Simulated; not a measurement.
**Dielectric response of BaCeO3 (001), CeO2 faces films**

Wanted: ε of perovskite BaCeO3 (001), CeO2 faces by finite fields on slabs, and the band edges against the vacuum where run.

Program: an electronic-structure code. Level of theory: plane-wave DFT, PBEsol, built-in PAW. Results are calculated unless marked as measured.

## 1. Set-up

The cell holds 13 atoms: 3 Ce, 8 O and 2 Ba. Cell: a = 4.440 Å, b = 4.440 Å, c = 26.880 Å, α = 90.0°, β = 90.0°, γ = 90.0°. It derives from BaCeO3 (perovskite BaCeO3). Vacuum lies along c.

## 2. Relaxing the slab, 13 atoms, units 2

The structure is relaxed first, because levels and dipoles at a surface follow the positions of the outer atoms.

Input file input.yaml:

```yaml
crystal:
  lattice:
    - [4.44, 0.0, 0.0]
    - [0.0, 4.44, 0.0]
    - [0.0, 0.0, 26.88]
  atoms:
    - { symbol: Ce, position: [0.5, 0.5, 0.3348214286] }
    - { symbol: O, position: [0.0, 0.5, 0.3348214286] }
    - { symbol: O, position: [0.5, 0.0, 0.3348214286] }
    - { symbol: Ba, position: [0.0, 0.0, 0.4174107143] }
    - { symbol: O, position: [0.5, 0.5, 0.4174107143] }
    - { symbol: Ce, position: [0.5, 0.5, 0.5] }
    - { symbol: O, position: [0.0, 0.5, 0.5] }
    - { symbol: O, position: [0.5, 0.0, 0.5] }
    - { symbol: Ba, position: [0.0, 0.0, 0.5825892857] }
    - { symbol: O, position: [0.5, 0.5, 0.5825892857] }
    - { symbol: Ce, position: [0.5, 0.5, 0.6651785714] }
    - { symbol: O, position: [0.0, 0.5, 0.6651785714] }
    - { symbol: O, position: [0.5, 0.0, 0.6651785714] }
kpoints:
  mp_grid: { grid: [6, 6, 1] }
hamiltonian:
  xc: pbesol
scf:
  occupations: { method: fixed }
  convergence: { dr2_threshold: 1.0e-09 }
efield:
  axis: 3
  dipole_correction: true
  ramp_position: 0.97
  ramp_width: 0.06
relax:
  f_tol: 0.003
  max_steps: 100
output:
  eigenvalues: true
  write_potential: true
  write_density: true
  volumetric_format: npy
```

Launch:

```bash
> dft run input.yaml --threads 4 --pin off --max-ram 12288MiB --backend cpu --events-out ev --progress --plain --runs-dir out
```

Numbers of over 12 decimals in the logs are rounded to 6 here.

The program printed:

```text
Engine: dft, aarch64-unknown-linux-gnu
Pseudopotentials: kind: paw
Pseudopotential: Ce, paw, valence charge 12, recommended cutoff 420 eV (normal), Ce.paw
Pseudopotential: O, paw, valence charge 6, recommended cutoff 420 eV (normal), O.paw
Pseudopotential: Ba, paw, valence charge 10, recommended cutoff 420 eV (normal), Ba.paw
Functional definition: PBEsol
  exchange = pbesol_x
  correlation = pbesol_c
Crystal: 13 atoms, lattice volume = 529.902 Å³
Basis set: ecut = 420 eV, 10433 PW (Γ), exchange–correlation on 60×60×360 points (8 copies of the dense FFT grid, shifted against one another)
Bands: 65, of which v1, the nominal top of the filled ones, is band 52 counted from 1 (51 counted from 0)
Symmetry: 8 space group operations
k-points: 10 of 36
Non-local potential: Ce, projectors of the file, l = 0: 3, l = 1: 2, l = 2: 2, l = 3: 3
Non-local potential: O, projectors of the file, l = 0: 2, l = 1: 2, l = 2: 1
Non-local potential: Ba, projectors of the file, l = 0: 3, l = 1: 2, l = 2: 2, l = 3: 2
PAW form: soft (Blöchl's): semilocal exchange-correlation on the pseudo side does not see the compensation charge
PAW frozen core: Ce, regenerated for the run's functional, and the local potential with it (the file was generated under x = pbe(κ = 0.804, μ = 0.219515), c = pbe(β = 0.066725))
PAW frozen core: O, regenerated for the run's functional, and the local potential with it (the file was generated under x = pbe(κ = 0.804, μ = 0.219515), c = pbe(β = 0.066725))
PAW frozen core: Ba, regenerated for the run's functional, and the local potential with it (the file was generated under x = pbe(κ = 0.804, μ = 0.219515), c = pbe(β = 0.066725))
PAW one-centre angular grid: Ce, 590 points (default); XC on 64 Gauss nodes
PAW one-centre angular grid: O, 110 points (default); XC on 64 Gauss nodes
PAW one-centre angular grid: Ba, 194 points (default); XC on 64 Gauss nodes
Initial density: superposition of atomic densities (neutral atoms: chi_scale 0, normalization atom), corrected by the library's trained network
Initial wavefunctions: pseudopotential atomic-orbital guess
Functional: x = pbesol(κ = 0.804, μ = 0.123457), c = pbesol(β = 0.046)
SCF iter   1: F=—  HF=-35685.858816 eV  |F-HF|=—  |Δ(HF+E_count)|=         —  Δρ=9.81e-3  dr2=4.71e-1  ethr=1.77e-3  p=0.000 e·Å  D=1.10e-14 V/Å  ΔV_dip=-0.00 eV  dr2_dipole=1.85e-8  V_vac-E_F(+/−)=4.30/4.30 eV  ⟨swp⟩=4.7  Hψ=2382  notcnv=0  defer=67
efield: sawtooth ramp at fractional position 0.9700 (set: `efield.ramp_position`, or a place that a band, a saddle search or an elastic batch's reference lends), width 0.0600; the density the first Hamiltonian is built on has a dipole p = 0.000 e·Å; the dipole correction subtracts the counter field D = 1.10e-14 V/Å, which shifts the + side's vacuum level by -0.00 eV against the − side's; the planar-averaged density in the ramp window peaks in size at 9.1e-6 e/Å³
preconditioner: auto → Resta (q_TF=auto, 2.080 Å⁻¹)  ε∞=3.5  [insulator: Δε(μ)=1.809 eV  Ē_g=9.940 eV  n_scr=88 (ndim 8)  ℏωp=15.6 eV  f_vac=0.551  ε∞_Penn≈3.5  vacuum switching on, ρ_ref=7.2e-3 e/Å³]
SCF iter   2: F=—  HF=-35685.850969 eV  |F-HF|=—  |Δ(HF+E_count)|=   7.85e-3  Δρ=1.03e-2  dr2=6.10e-1  ethr=4.53e-4  p=0.000 e·Å  D=1.80e-5 V/Å  ΔV_dip=-0.00 eV  dr2_dipole=1.30e-8  V_vac-E_F(+/−)=4.64/4.64 eV  ⟨swp⟩=2.1  Hψ=1302  notcnv=0  defer=65
density mixer auto → msr1: gapped (density of states about μ 0.17 of a free-electron gas's, 88 screened modes)
SCF iter   3: F=—  HF=-35685.768973 eV  |F-HF|=—  |Δ(HF+E_count)|=   8.20e-2  Δρ=2.23e-3  dr2=2.86e-2  ethr=4.53e-4  p=0.000 e·Å  D=1.05e-5 V/Å  ΔV_dip=-0.00 eV  dr2_dipole=1.47e-8  V_vac-E_F(+/−)=4.51/4.51 eV  ⟨swp⟩=2.3  Hψ=970  notcnv=0  defer=86
SCF iter   4: F=—  HF=-35685.766634 eV  |F-HF|=—  |Δ(HF+E_count)|=   2.34e-3  Δρ=1.22e-3  dr2=7.87e-3  ethr=2.75e-5  p=-0.000 e·Å  D=-2.26e-6 V/Å  ΔV_dip=0.00 eV  dr2_dipole=7.38e-10  V_vac-E_F(+/−)=4.58/4.58 eV  ⟨swp⟩=2.6  Hψ=1152  notcnv=0  defer=109
SCF iter   5: F=—  HF=-35685.766031 eV  |F-HF|=—  |Δ(HF+E_count)|=   6.04e-4  Δρ=5.63e-4  dr2=1.09e-3  ethr=7.57e-6  p=-0.000 e·Å  D=-1.56e-6 V/Å  ΔV_dip=0.00 eV  dr2_dipole=3.73e-10  V_vac-E_F(+/−)=4.58/4.58 eV  ⟨swp⟩=3.0  Hψ=921  notcnv=0  defer=110
SCF iter   6: F=—  HF=-35685.766308 eV  |F-HF|=—  |Δ(HF+E_count)|=   2.77e-4  Δρ=2.41e-4  dr2=2.92e-4  ethr=1.05e-6  p=0.000 e·Å  D=6.08e-6 V/Å  ΔV_dip=-0.00 eV  dr2_dipole=1.65e-9  V_vac-E_F(+/−)=4.59/4.59 eV  ⟨swp⟩=2.2  Hψ=907  notcnv=0  defer=110
SCF iter   7: F=—  HF=-35685.766313 eV  |F-HF|=—  |Δ(HF+E_count)|=   5.08e-6  Δρ=5.85e-5  dr2=1.87e-5  ethr=2.81e-7  p=0.000 e·Å  D=3.58e-6 V/Å  ΔV_dip=-0.00 eV  dr2_dipole=5.56e-10  V_vac-E_F(+/−)=4.60/4.60 eV  ⟨swp⟩=2.0  Hψ=848  notcnv=0  defer=45
SCF iter   8: F=—  HF=-35685.766314 eV  |F-HF|=—  |Δ(HF+E_count)|=   1.03e-6  Δρ=3.41e-5  dr2=6.01e-6  ethr=1.80e-8  p=-0.000 e·Å  D=-1.19e-6 V/Å  ΔV_dip=0.00 eV  dr2_dipole=1.40e-10  V_vac-E_F(+/−)=4.60/4.60 eV  ⟨swp⟩=2.1  Hψ=1107  notcnv=0  defer=35
SCF iter   9: F=—  HF=-35685.766174 eV  |F-HF|=—  |Δ(HF+E_count)|=   1.40e-4  Δρ=1.20e-5  dr2=7.54e-7  ethr=5.78e-9  p=-0.000 e·Å  D=-1.02e-6 V/Å  ΔV_dip=0.00 eV  dr2_dipole=1.54e-11  V_vac-E_F(+/−)=4.60/4.60 eV  ⟨swp⟩=2.1  Hψ=1130  notcnv=0  defer=32
SCF iter  10: F=—  HF=-35685.766174 eV  |F-HF|=—  |Δ(HF+E_count)|=   4.86e-7  Δρ=4.12e-6  dr2=1.14e-7  ethr=7.25e-10  p=-0.000 e·Å  D=-6.39e-7 V/Å  ΔV_dip=0.00 eV  dr2_dipole=1.60e-10  V_vac-E_F(+/−)=4.60/4.60 eV  ⟨swp⟩=2.0  Hψ=978  notcnv=0  defer=32
SCF iter  11: F=—  HF=-35685.766175 eV  |F-HF|=—  |Δ(HF+E_count)|=   9.50e-8  Δρ=8.16e-6  dr2=4.11e-7  ethr=1.09e-10  p=0.000 e·Å  D=1.39e-6 V/Å  ΔV_dip=-0.00 eV  dr2_dipole=9.27e-10  V_vac-E_F(+/−)=4.60/4.60 eV  ⟨swp⟩=2.1  Hψ=1134  notcnv=0  defer=32  recentre
SCF iter  12: F=—  HF=-35685.766174 eV  |F-HF|=—  |Δ(HF+E_count)|=   4.31e-8  Δρ=2.70e-6  dr2=4.72e-8  ethr=1.09e-10  p=-0.000 e·Å  D=-3.86e-7 V/Å  ΔV_dip=0.00 eV  dr2_dipole=5.87e-11  V_vac-E_F(+/−)=4.60/4.60 eV  ⟨swp⟩=2.2  Hψ=1024  notcnv=0  defer=32
SCF iter  13: F=—  HF=-35685.766175 eV  |F-HF|=—  |Δ(HF+E_count)|=   1.53e-8  Δρ=7.59e-7  dr2=4.02e-9  ethr=4.54e-11  p=-0.000 e·Å  D=-3.88e-8 V/Å  ΔV_dip=0.00 eV  dr2_dipole=8.42e-13  V_vac-E_F(+/−)=4.60/4.60 eV  ⟨swp⟩=2.0  Hψ=838  notcnv=0  defer=32
SCF iter  14: F=—  HF=-35685.766175 eV  |F-HF|=—  |Δ(HF+E_count)|=   5.11e-9  Δρ=9.38e-7  dr2=5.71e-9  ethr=1.00e-12  p=-0.000 e·Å  D=-4.31e-8 V/Å  ΔV_dip=0.00 eV  dr2_dipole=3.53e-13  V_vac-E_F(+/−)=4.60/4.60 eV  ⟨swp⟩=17.4  Hψ=5087  notcnv=0
[...]
preconditioner: auto → Resta (q_TF=auto, 2.080 Å⁻¹)  ε∞=3.5  [insulator: Δε(μ)=1.763 eV  Ē_g=9.890 eV  n_scr=88 (ndim 8)  ℏωp=15.6 eV  f_vac=0.566  ε∞_Penn≈3.5  vacuum switching on, ρ_ref=7.1e-3 e/Å³]
SCF iter   2: F=—  HF=-35686.230924 eV  |F-HF|=—  |Δ(HF+E_count)|=   1.25e-5  Δρ=8.88e-5  dr2=4.97e-5  ethr=7.32e-8  p=0.000 e·Å  D=2.06e-7 V/Å  ΔV_dip=-0.00 eV  dr2_dipole=1.04e-13  V_vac-E_F(+/−)=3.80/3.80 eV  ⟨swp⟩=2.0  Hψ=952  notcnv=0  defer=7  κ⁻¹=1.0e0(r=1)
density mixer auto → broyden: gapped, with many states about μ (density of states about μ 0.30 of a free-electron gas's, 88 screened modes)
SCF iter   3: F=—  HF=-35686.230914 eV  |F-HF|=—  |Δ(HF+E_count)|=   1.02e-5  Δρ=5.80e-5  dr2=2.41e-5  ethr=4.78e-8  p=0.000 e·Å  D=2.29e-7 V/Å  ΔV_dip=-0.00 eV  dr2_dipole=3.72e-12  V_vac-E_F(+/−)=3.80/3.80 eV  ⟨swp⟩=2.0  Hψ=879  notcnv=0  defer=83  κ⁻¹=6.9e-2(r=2)
SCF iter   4: F=—  HF=-35686.230921 eV  |F-HF|=—  |Δ(HF+E_count)|=   7.18e-6  Δρ=1.22e-5  dr2=8.58e-7  ethr=2.32e-8  p=0.000 e·Å  D=2.64e-8 V/Å  ΔV_dip=-0.00 eV  dr2_dipole=2.89e-14  V_vac-E_F(+/−)=3.80/3.80 eV  ⟨swp⟩=2.0  Hψ=807  notcnv=0  defer=7  κ⁻¹=9.0e-3(r=3)
SCF iter   5: F=—  HF=-35686.230780 eV  |F-HF|=—  |Δ(HF+E_count)|=   1.41e-4  Δρ=6.77e-6  dr2=2.64e-7  ethr=8.25e-10  p=0.000 e·Å  D=2.18e-8 V/Å  ΔV_dip=-0.00 eV  dr2_dipole=4.00e-14  V_vac-E_F(+/−)=3.80/3.80 eV  ⟨swp⟩=2.0  Hψ=1092  notcnv=0  defer=7  κ⁻¹=1.8e-3(r=4)
SCF iter   6: F=—  HF=-35686.230780 eV  |F-HF|=—  |Δ(HF+E_count)|=   6.12e-9  Δρ=3.60e-6  dr2=7.54e-8  ethr=2.54e-10  p=0.000 e·Å  D=1.42e-9 V/Å  ΔV_dip=-0.00 eV  dr2_dipole=1.04e-14  V_vac-E_F(+/−)=3.80/3.80 eV  ⟨swp⟩=2.0  Hψ=1025  notcnv=0  defer=7  κ⁻¹=3.3e-4(r=5)
SCF iter   7: F=—  HF=-35686.230780 eV  |F-HF|=—  |Δ(HF+E_count)|=   4.74e-9  Δρ=1.38e-6  dr2=9.25e-9  ethr=7.25e-11  p=0.000 e·Å  D=3.79e-9 V/Å  ΔV_dip=-0.00 eV  dr2_dipole=1.94e-14  V_vac-E_F(+/−)=3.80/3.80 eV  ⟨swp⟩=2.0  Hψ=875  notcnv=0  defer=7  κ⁻¹=7.1e-5(r=6)
iter 8 did not close the SCF: its close was put off until two iterations running show no level that it waits for move by more than its bar (scf_convergence_deferred on its scf_iter line)
SCF iter   8: F=-35686.230780 eV  HF=-35686.230780 eV  |F-HF|=1.43e-9  |Δ(HF+E_count)|=   2.20e-9  Δρ=4.65e-7  dr2=9.63e-10  ethr=1.00e-12  p=-0.000 e·Å  D=-1.53e-8 V/Å  ΔV_dip=0.00 eV  dr2_dipole=8.18e-15  V_vac-E_F(+/−)=3.80/3.80 eV  ⟨swp⟩=8.9  Hψ=4685  notcnv=0  κ⁻¹=5.4e-6(r=7)
iter 9 did not close the SCF: its close was put off until two iterations running show no level that it waits for move by more than its bar (scf_convergence_deferred on its scf_iter line)
SCF iter   9: F=-35686.230780 eV  HF=-35686.230780 eV  |F-HF|=4.29e-10  |Δ(HF+E_count)|=   1.30e-9  Δρ=1.40e-7  dr2=8.39e-11  ethr=1.00e-12  p=-0.000 e·Å  D=-9.98e-10 V/Å  ΔV_dip=0.00 eV  dr2_dipole=1.06e-13  V_vac-E_F(+/−)=3.80/3.80 eV  ⟨swp⟩=5.8  Hψ=3873  notcnv=0  κ⁻¹=2.2e-7(r=8)
SCF iter  10: F=-35686.230780 eV  HF=-35686.230780 eV  |F-HF|=2.04e-10  |Δ(HF+E_count)|=  3.57e-10  Δρ=1.24e-7  dr2=9.36e-11  ethr=1.00e-12  p=-0.000 e·Å  D=-6.67e-8 V/Å  ΔV_dip=0.00 eV  dr2_dipole=1.18e-12  V_vac-E_F(+/−)=3.80/3.80 eV  ⟨swp⟩=5.8  Hψ=3502  notcnv=0
SCF 9 converged in 10 iterations: F = -35686.230780 eV  dr2 = 9.36e-11
relax step   9: F+E_penalty+E_count = -35686.23077952 eV  Δ(F+E_penalty+E_count) = -8.782e-6 eV  max|allowed force component| = 4.123e-4 eV/Å  Δτ_max = 0.0012 Å  (10 SCF iters, accepted)
WARN: The output density's exchange-correlation potential varies sharply where the density is thin. Do not read a vacuum level from v_tot or v_xc, or from such a field of the output density. On a cell that repeats whose density bears no net charge and no dipole along the vacuum's axis use v_es (v_loc + v_h of the components); under efield.dipole_correction with no amplitude use v_es + v_field, which holds any externa [...]
SCF converged after 10 iterations
Stability not checked: this state was not tested for a lower state beside it, because the mixer in use, unlike msr1, does not test its closes by its own steps (another_mixer; see scf.mixing.algorithm and scf.lower_state_search)
Free energy (F): -35686.230780 eV
Harris-Foulkes:  -35686.230780 eV  (|F-HF|=2.04e-10)
Internal energy: -35686.230780 eV  (E = F + TS)
E sigma→0 (E₀):  -35686.230780 eV
Fermi energy:    1.467484 eV
Dipole field:    D = 0.000001 V/Å  (p = 0.000002 e·Å, saw-weighted, corrected)
Work function:   Φ+ = 3.8028 eV   Φ− = 3.8028 eV
Levels:          The Fermi level and band energies are counted from a zero that moves with the ramp; work functions are not
--- Per-component energies (eV) ---
  E_band       = -883.406402
  E_kinetic    = 2886.960996
  E_local      = -82961.641181  (includes V_loc(G=0)·N_el)
  E_nonlocal   = 327.896342
  E_hartree    = 40444.323511
  E_xc         = -1602.964978
  E_vxc        = -1787.167160  (∫ρ·V_xc dr)
  E_paw        = -27644.307475  (= ΣΔE_a)
  E_vpaw       = -238.121480  (= ΣTr[D̂ρ^β])
  E_aug_tail   = 0.019192  (compensation charges beyond the density's cutoff)
  E_efield     = 0.000000  (sawtooth field / dipole correction)
  E_vefield    = 0.000000  (∫n·V_field dr)
  E_ewald      = 32862.218757
  E_core_change = 1.264056  (= ΣΔE_core)
  E_smearing   = -0.000000  (= −TS)
  E_closure    = 0.000000  (closes the sum)
  Σ components = -35686.230780   (vs F -35686.230780, Δ=0.00e0)
--- Forces (eV/Å), atoms counted from 1 ---
  atom   1  Ce     0.00000000    -0.00000000     0.00041193
  atom   2  O      0.00000000     0.00000000     0.00014829
  atom   3  O     -0.00000000     0.00000000     0.00014829
  atom   4  Ba     0.00000000     0.00000000     0.00015406
  atom   5  O     -0.00000000     0.00000000    -0.00026447
  atom   6  Ce     0.00000000    -0.00000000     0.00000440
  atom   7  O     -0.00000000     0.00000000    -0.00000049
  atom   8  O     -0.00000000     0.00000000    -0.00000049
  atom   9  Ba    -0.00000000     0.00000000    -0.00015104
  atom  10  O      0.00000000    -0.00000000     0.00025310
  atom  11  Ce    -0.00000000    -0.00000000    -0.00040938
  atom  12  O     -0.00000000     0.00000000    -0.00014968
  atom  13  O      0.00000000    -0.00000000    -0.00014968
  max |Σ_I F_I| component: 5.17e-6 eV/Å
--- Band table (eV; the first three rows and the last of 10) ---
  k-point 0: bands = [... 48 lower, 0.9813, 0.9813, 1.4675, 1.4675, 3.2425, 3.2427, 3.5368, 3.5393, ... 9 higher]
  k-point 1: bands = [... 48 lower, 0.9091, 0.9478, 0.9559, 1.4334, 3.2444, 3.2449, 3.4753, 3.4826, ... 9 higher]
  k-point 2: bands = [... 48 lower, 0.8010, 0.9166, 0.9192, 1.3836, 3.2481, 3.2491, 3.3791, 3.3841, ... 9 higher]
  k-point 9: bands = [... 48 lower, 0.9750, 1.0372, 1.0401, 1.2592, 3.2248, 3.2258, 3.3245, 3.3327, ... 9 higher]
--- Relaxed structure (9 steps of the walk, 8 accepted, 0 SCFs on fresh bases) ---
  F+E_penalty+E_count = -35686.23077952 eV   max|allowed force component| = 4.123e-4 eV/Å
  atoms:
    - { symbol: Ce, position: [0.5, 0.5, 0.339534] }
    - { symbol: O, position: [1.342302407644626e-17, 0.5, 0.346233] }
    - { symbol: O, position: [0.5, 0, 0.346233] }
    - { symbol: Ba, position: [-2.3998510513768077e-18, 0, 0.415370] }
    - { symbol: O, position: [0.5, 0.5, 0.417001] }
    - { symbol: Ce, position: [0.5, 0.5, 0.500000] }
    - { symbol: O, position: [0, 0.5, 0.500000] }
    - { symbol: O, position: [0.5, 0, 0.500000] }
    - { symbol: Ba, position: [2.3998554984413164e-18, 0, 0.584630] }
    - { symbol: O, position: [0.5, 0.5, 0.582999] }
    - { symbol: Ce, position: [0.5, 0.5, 0.660466] }
    - { symbol: O, position: [-1.3423034517707306e-17, 0.5, 0.653767] }
    - { symbol: O, position: [0.5, 0, 0.653767] }
```

Elapsed: 2.3 min, on 4 threads of Arm Neoverse V1, shared host; peak memory 1.2 GiB.

Relaxation path:

```csv
step,energy less that of the first step (eV),largest force component (eV/Å)
1,0.0000,0.6885
2,-0.3662,0.9603
3,1.6572,8.8839
4,-0.4472,0.4138
5,-0.4612,0.1278
6,-0.4642,0.0841
7,-0.4646,0.0063
8,-0.4646,0.0075
9,-0.4646,0.0004
```

Relaxation step 3 was tried and not accepted.

The run keeps the 8 symmetry operations that it works with, so distortions that break them were not tested.

The atoms that moved most (Å):

```csv
atom,dx,dy,dz,length
O13,0.000,0.000,-0.307,0.307
O12,0.000,0.000,-0.307,0.307
O2,0.000,0.000,0.307,0.307
O3,0.000,0.000,0.307,0.307
Ce11,0.000,0.000,-0.127,0.127
Ce1,0.000,0.000,0.127,0.127
Ba9,0.000,0.000,0.055,0.055
Ba4,0.000,0.000,-0.055,0.055
```

This step gave:

| Quantity | Value |
| --- | --- |
| gap on the k-mesh | 1.757 eV |
| dipole along the normal | 2.43e-6 e·Å |
| ionisation energy, upper face | 3.803 eV |
| electron affinity, upper face | 2.045 eV |

Running mean over 4.44 Å of the planar mean; the ramp of the sawtooth is left out. Electron's electrostatic potential energy less the highest filled level against z:

z (Å), electron's electrostatic potential energy less the highest filled level (eV) and a bar from the least value:
```
      3.5       3.80 ##############################
      4.0       3.80 ##############################
      4.5       3.80 ##############################
      5.0       3.79 ##############################
      5.5       3.77 ##############################
      6.0       3.64 #############################
      6.5       3.08 ###########################
      7.0       1.71 ######################
      7.5       0.26 #################
      8.0      -0.39 ###############
      8.5      -1.01 ############
      9.0      -2.14 ########
      9.5      -3.20 #####
     10.0      -3.68 ###
     10.5      -3.88 ##
     11.0      -4.27 #
     11.5      -4.41 
     12.0      -3.95 ##
     12.5      -3.71 ###
     13.0      -3.59 ###
     13.5      -3.55 ###
     14.0      -3.61 ###
     14.5      -3.74 ###
     15.0      -4.07 #
     15.5      -4.44 
     16.0      -4.16 #
     16.5      -3.83 ##
     17.0      -3.61 ###
     17.5      -2.99 #####
     18.0      -1.84 #########
     18.5      -0.82 #############
     19.0      -0.28 ###############
     19.5       0.55 ##################
     20.0       2.10 ########################
     20.5       3.28 ############################
     21.0       3.69 ##############################
     21.5       3.78 ##############################
     22.0       3.80 ##############################
     22.5       3.80 ##############################
     23.0       3.80 ##############################
     23.5       3.80 ##############################
```

The relaxation took 9 steps and lowered the energy by 0.46 eV; the largest force on the free atoms ends at 4.1e-4 eV/Å.

The gap is 1.76 eV, with the valence edge 3.80 eV and the conduction edge 2.05 eV under the upper vacuum level.

(Continued in part 2 of 4.)

[Logs are printed without paths, hosts, clocks, repeated set-up lines and the standing remarks that a program may print on its own settings, such as how far it seeks lower states.]

[Hosts, paths, dates, database ids (printed as entryN), source tags and the programs' standing remarks are cut or masked in the printed files.]

[Maps of the electrostatic potential energy from the program leave out the sawtooth potential of an applied field or a dipole correction, so their vacuum need not be flat; planar profiles and work functions include it.]
